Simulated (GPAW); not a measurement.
# STM contrast on 2H-NbSSe monolayer

Aim: Tersoff-Hamann images of 2H-NbSSe monolayer at several biases.

Program: GPAW 26.7.0. Level of theory: GPAW, PAW setups; layer in a repeated cell with vacuum, relaxation of atoms and in-plane cell, in the first sound run; inputs show where later runs differ. Results are calculated unless marked as measured.

This is a report of a sequence of runs, with most program output left out.

## Step 1: The starting structure

The cell holds 3 atoms: 1 Se, 1 Nb and 1 S. Its edges and angles: a = 3.405 Å, b = 3.405 Å, c = 17.463 Å, α = 90.0°, β = 90.0°, γ = 120.0°. Vacuum lies along c.

## Step 2: Relaxation

Forces are removed first; all later runs use this geometry.

run.py

```python
import json
import numpy as np
from ase import Atoms
from ase.filters import FrechetCellFilter
from ase.optimize import BFGS
from gpaw import GPAW, PW

slab = Atoms(
    ['Se', 'Nb', 'S'],
    positions=[
        [-0.00000, 1.96588, 7.00000],
        [0.00000, 0.00000, 8.84492],
        [-0.00000, 1.96588, 10.46277]],
    cell=[[3.405, 0.0, 0.0], [-1.7025, 2.94882, 0.0], [0.0, 0.0, 17.4628]],
    pbc=[True, True, True])

slab.calc = GPAW(mode=PW(600), xc='PBE', kpts={'size': (9, 9, 1), 'gamma': True},
                 occupations={'name': 'fermi-dirac', 'width': 0.05}, nbands='160%',
                 convergence={'density': 1e-05}, maxiter=200,
                 symmetry={'tolerance': 1e-3}, txt='slab.txt')
result = {}
# The in-plane cell is free; stress needs a cell that repeats along all three vectors
path = []
opt = BFGS(FrechetCellFilter(slab, mask=[1, 1, 0, 0, 0, 1]), maxstep=0.2)
opt.attach(lambda: path.append((slab.get_potential_energy(), slab.positions.tolist(), slab.get_forces().tolist())))
result['relaxed'] = bool(opt.run(fmax=0.02, steps=45))
result['path'] = path
result['cell'] = slab.cell.tolist()
print('in-plane lattice', slab.cell.cellpar().round(4)[[0, 1, 5]])
energy = slab.get_potential_energy()
fermi = slab.calc.get_fermi_level()
v = slab.calc.get_electrostatic_potential().mean((0, 1)) - fermi
n = slab.calc.get_pseudo_density().mean((0, 1))
L = slab.cell[2, 2]
z = np.arange(len(v)) * L / len(v)
low, high = slab.positions[:, 2].min(), slab.positions[:, 2].max()
below, above = np.interp([low - 4.8, high + 4.8], z, v)
slopes = [np.interp(x, z, np.gradient(v, z)) for x in (low - 4.8, high + 4.8)]
eps = np.array([[slab.calc.get_eigenvalues(k, s) for k in range(len(slab.calc.get_ibz_k_points()))]
                for s in range(slab.calc.get_number_of_spins())]) - fermi
top, bottom = eps[eps < 0].max(), eps[eps > 0].min()
dipole = slab.get_dipole_moment()[2]
print(f'energy {energy:.4f} eV, Fermi level {fermi:.4f} eV, dipole {dipole:.5f} e A')
print(f'potential 4.8 A off the faces, from the Fermi level: lower {below:.4f} eV, upper {above:.4f} eV')
print(f'slope of the potential there: lower {slopes[0]:.5f}, upper {slopes[1]:.5f} eV/A')
print(f'nearest levels on the mesh: {top:.4f} and {bottom:.4f} eV')
print('magnetic moment', round(slab.get_magnetic_moment(), 3))
result.update(energy=energy, fermi=fermi, dipole=dipole, below=below, above=above, slopes=slopes, edges=[top, bottom],
              z=z.tolist(), v=v.tolist(), n=n.tolist(), positions=slab.positions.tolist(),
              forces=slab.get_forces(apply_constraint=False).tolist(), moments=slab.get_magnetic_moments().tolist())
json.dump(result, open('result.json', 'w'))
```

On the command line:

```
$ OMP_NUM_THREADS=1 OPENBLAS_NUM_THREADS=1 python run.py
```

Run time: 1.9 min. Hardware: 1 thread of INTEL XEON PLATINUM 8581C at 2.10GHz (Emerald Rapids), shared host; peak memory 0.3 GiB.

This step gave:

```
dipole along the normal                    : -0.01812 e·Å
levels nearest the Fermi level on the mesh : -0.08779, 0.05925 eV from the Fermi level
```

Table of electrostatic potential energy of an electron (without an applied field's), less the Fermi level, planar mean by z:

```
z (Å)  electrostatic potential energy of an electron (without an applied field's), less the Fermi level, planar mean (eV)
  0.0                                                                                                                5.74
  0.5                                                                                                                5.74
  1.0                                                                                                                5.73
  1.5                                                                                                                5.72
  2.0                                                                                                                5.71
  2.5                                                                                                                5.70
  3.0                                                                                                                5.69
  3.5                                                                                                                5.68
  4.0                                                                                                                5.67
  4.5                                                                                                                5.64
  5.0                                                                                                                5.56
  5.5                                                                                                                5.25
  6.0                                                                                                                3.84
  6.5                                                                                                               -2.12
  7.0                                                                                                               -16.9
  7.5                                                                                                               -9.93
  8.0                                                                                                               -4.24
  8.5                                                                                                               -13.7
  9.0                                                                                                               -17.9
  9.5                                                                                                               -7.23
 10.0                                                                                                               -9.57
 10.5                                                                                                               -13.2
 11.0                                                                                                               0.349
 11.5                                                                                                                4.70
 12.0                                                                                                                5.61
 12.5                                                                                                                5.79
 13.0                                                                                                                5.82
 13.5                                                                                                                5.82
 14.0                                                                                                                5.81
 14.5                                                                                                                5.80
 15.0                                                                                                                5.79
 15.5                                                                                                                5.78
 16.0                                                                                                                5.77
 16.5                                                                                                                5.76
 17.0                                                                                                                5.75
```

Table of pseudo valence density, planar mean by z:

```
z (Å)  pseudo valence density, planar mean (e/Å³)
 0.00                                           0
 0.52                                           0
 0.87                                           0
 1.40                                           0
 1.92                                           0
 2.27                                           0
 2.79                                      6.9e-6
 3.32                                      2.8e-5
 3.67                                      7.9e-5
 4.19                                      3.8e-4
 4.71                                     0.00182
 5.06                                     0.00525
 5.59                                      0.0261
 6.11                                       0.120
 6.46                                       0.272
 6.99                                       0.243
 7.51                                       0.429
 7.86                                       0.386
 8.38                                       0.603
 8.91                                        1.18
 9.43                                       0.533
 9.78                                       0.456
10.30                                       0.367
10.83                                       0.325
11.18                                       0.164
11.70                                      0.0346
12.22                                     0.00636
12.57                                     0.00207
13.10                                      3.9e-4
13.62                                      7.5e-5
13.97                                      2.5e-5
14.49                                      4.7e-6
15.02                                      1.4e-6
15.37                                           0
15.89                                           0
16.41                                           0
16.76                                           0
17.29                                           0
```

The relaxation lowered the energy of the cell by 0.188 eV (energies extrapolated to zero smearing; the optimiser's log prints free energies). The largest force left on a free atom is 0.014 eV/Å.

## Step 3: The slab's potential

With the geometry fixed, the planar mean of the potential gives the vacuum level on each side.

This step: GPAW, PAW setups; slab in vacuum (GPAW 26.7.0).

The cell differs from the one that the last finished run ended in (c 17.463 → 17.228 Å).

run.py

```python
import json
import numpy as np
from ase import Atoms
from ase.dft.stm import STM
from gpaw import GPAW, PW

slab = Atoms(
    ['Se', 'Nb', 'S'],
    positions=[
        [-0.00000, 1.96903, 7.00000],
        [0.00000, -0.00000, 8.72835],
        [-0.00000, 1.96903, 10.22757]],
    cell=[[3.41046, -0.0, 0.0], [-1.70523, 2.95355, 0.0], [0.0, 0.0, 17.2276]],
    pbc=[True, True, False])

slab.calc = GPAW(mode=PW(400), xc='PBE', kpts={'size': (9, 9, 1), 'gamma': True},
                 occupations={'name': 'fermi-dirac', 'width': 0.05}, nbands='160%',
                 convergence={'density': 1e-05}, maxiter=200,
                 poissonsolver={'dipolelayer': 'xy'},
                 symmetry={'tolerance': 1e-3}, txt='slab.txt')
result = {}
energy = slab.get_potential_energy()
fermi = slab.calc.get_fermi_level()
v = slab.calc.get_electrostatic_potential().mean((0, 1)) - fermi
n = slab.calc.get_pseudo_density().mean((0, 1))
L = slab.cell[2, 2]
z = np.arange(len(v)) * L / len(v)
low, high = slab.positions[:, 2].min(), slab.positions[:, 2].max()
below, above = np.interp([low - 4.8, high + 4.8], z, v)
slopes = [np.interp(x, z, np.gradient(v, z)) for x in (low - 4.8, high + 4.8)]
eps = np.array([[slab.calc.get_eigenvalues(k, s) for k in range(len(slab.calc.get_ibz_k_points()))]
                for s in range(slab.calc.get_number_of_spins())]) - fermi
top, bottom = eps[eps < 0].max(), eps[eps > 0].min()
dipole = slab.get_dipole_moment()[2]
print(f'energy {energy:.4f} eV, Fermi level {fermi:.4f} eV, dipole {dipole:.5f} e A')
print(f'potential 4.8 A off the faces, from the Fermi level: lower {below:.4f} eV, upper {above:.4f} eV')
print(f'slope of the potential there: lower {slopes[0]:.5f}, upper {slopes[1]:.5f} eV/A')
print(f'nearest levels on the mesh: {top:.4f} and {bottom:.4f} eV')
print('magnetic moment', round(slab.get_magnetic_moment(), 3))
result.update(energy=energy, fermi=fermi, dipole=dipole, below=below, above=above, slopes=slopes, edges=[top, bottom],
              z=z.tolist(), v=v.tolist(), n=n.tolist(), positions=slab.positions.tolist(),
              forces=slab.get_forces(apply_constraint=False).tolist(), moments=slab.get_magnetic_moments().tolist())

# Images need the states of the whole zone, up to time reversal
slab.calc = slab.calc.fixed_density(symmetry={'point_group': False}, txt='states.txt', nbands='220%',
                                    convergence={'bands': 'CBM+0.8'})
stm = STM(slab)
result['stm'] = []
for bias in [-0.5, 0.5]:
    height = high + 3.0
    current = stm.get_averaged_current(bias, height)
    x, y, h = stm.scan(bias, current)
    i, f = divmod(height / L * stm.ldos.shape[2], 1)
    I = abs((1 - f) * stm.ldos[:, :, int(i)] + f * stm.ldos[:, :, int(i) + 1])
    print(f'bias {bias} V: mean current at 3.0 A {current:.4e}, corrugation {np.ptp(h):.4f} A')
    result['stm'].append(dict(bias=bias, current=current, h=(h - high).tolist(), I=I.tolist()))
json.dump(result, open('result.json', 'w'))
```

It took 35 s on 1 thread; peak memory 0.29 GiB.

Numbers from this step:

* dipole along the normal: -0.01259 e·Å
* levels nearest the Fermi level on the mesh: -0.08801, 0.05924 eV from the Fermi level
* upper work function: 5.860 eV
* lower work function: 5.633 eV
* corrugation -0.5: 0.8657 Å
* corrugation 0.5: 0.5632 Å

Table of electrostatic potential energy of an electron (without an applied field's), less the Fermi level, planar mean by z:

z (Å), electrostatic potential energy of an electron (without an applied field's), less the Fermi level, planar mean (eV) and a bar from the least value:
```
        0        5.7 ##############################
        1        5.6 ##############################
        2        5.6 ##############################
        3        5.6 ##############################
        4        5.6 ##############################
        5        5.5 ##############################
        6        3.1 ###########################
        7      -18.4 
        8       -5.4 ################
        9      -15.6 ####
       10      -12.4 #######
       11        2.0 #########################
       12        5.7 ##############################
       13        5.9 ##############################
       14        5.9 ##############################
       15        5.9 ##############################
       16        5.9 ##############################
       17        5.8 ##############################
```

Pseudo valence density, planar mean against z:

```
z (Å)  pseudo valence density, planar mean (e/Å³)
 0.00                                           0
 0.65                                           0
 1.08                                           0
 1.72                                           0
 2.37                                      4.1e-6
 3.01                                      1.5e-5
 3.45                                      5.7e-5
 4.09                                      4.1e-4
 4.74                                     0.00279
 5.38                                      0.0200
 5.81                                      0.0724
 6.46                                       0.327
 7.11                                       0.249
 7.54                                       0.424
 8.18                                       0.514
 8.83                                        1.15
 9.48                                       0.466
 9.91                                       0.457
10.55                                       0.369
11.20                                       0.112
11.63                                      0.0298
12.27                                     0.00368
12.92                                      4.7e-4
13.57                                      6.0e-5
14.00                                      1.5e-5
14.64                                      2.4e-6
15.29                                           0
15.94                                           0
16.37                                           0
17.01                                           0
```

Tip height over the top atom over a1 and a2. Sample bias -0.5 V, constant current at the mean current 3.0 Å over the top atom.

Ten even steps from '_' (2.38 Å) to '@' (3.25 Å):
```
__::==++**##%%%%%%%%##**++==::__
::==++####%%%%@@%%%%####++==::..
==++##%%%%@@@@@@@@%%%%##++==----
++**##%%@@@@@@@@@@%%##**++==--==
**##%%@@@@@@@@@@@@%%##**++====++
##%%%%@@@@@@@@@@%%%%##**++++++**
##%%@@@@@@@@@@@@%%####**++++**##
%%%%%%@@@@@@%%%%%%##**++++++**##
##%%%%%%%%%%%%####****++++****##
######%%########****++++++****##
****####********++++++++++++****
++++++++++++++++++++++++++++++++
============++++++****++++++====
::::::----==++**********++==----
____..--==++**########**++==--..
____::==++**####%%####**++==::__
```
Columns: a1 from 0 to 0.938; rows upwards: a2 from 0 to 0.938.

(Continued in part 2 of 2.)

[Logs are printed without paths, hosts, clocks, repeated set-up lines and the standing remarks that a program may print on its own settings, such as how far it seeks lower states.]

[Hosts, paths, dates, database ids (printed as entryN), source tags and the programs' standing remarks are cut or masked in the printed files.]
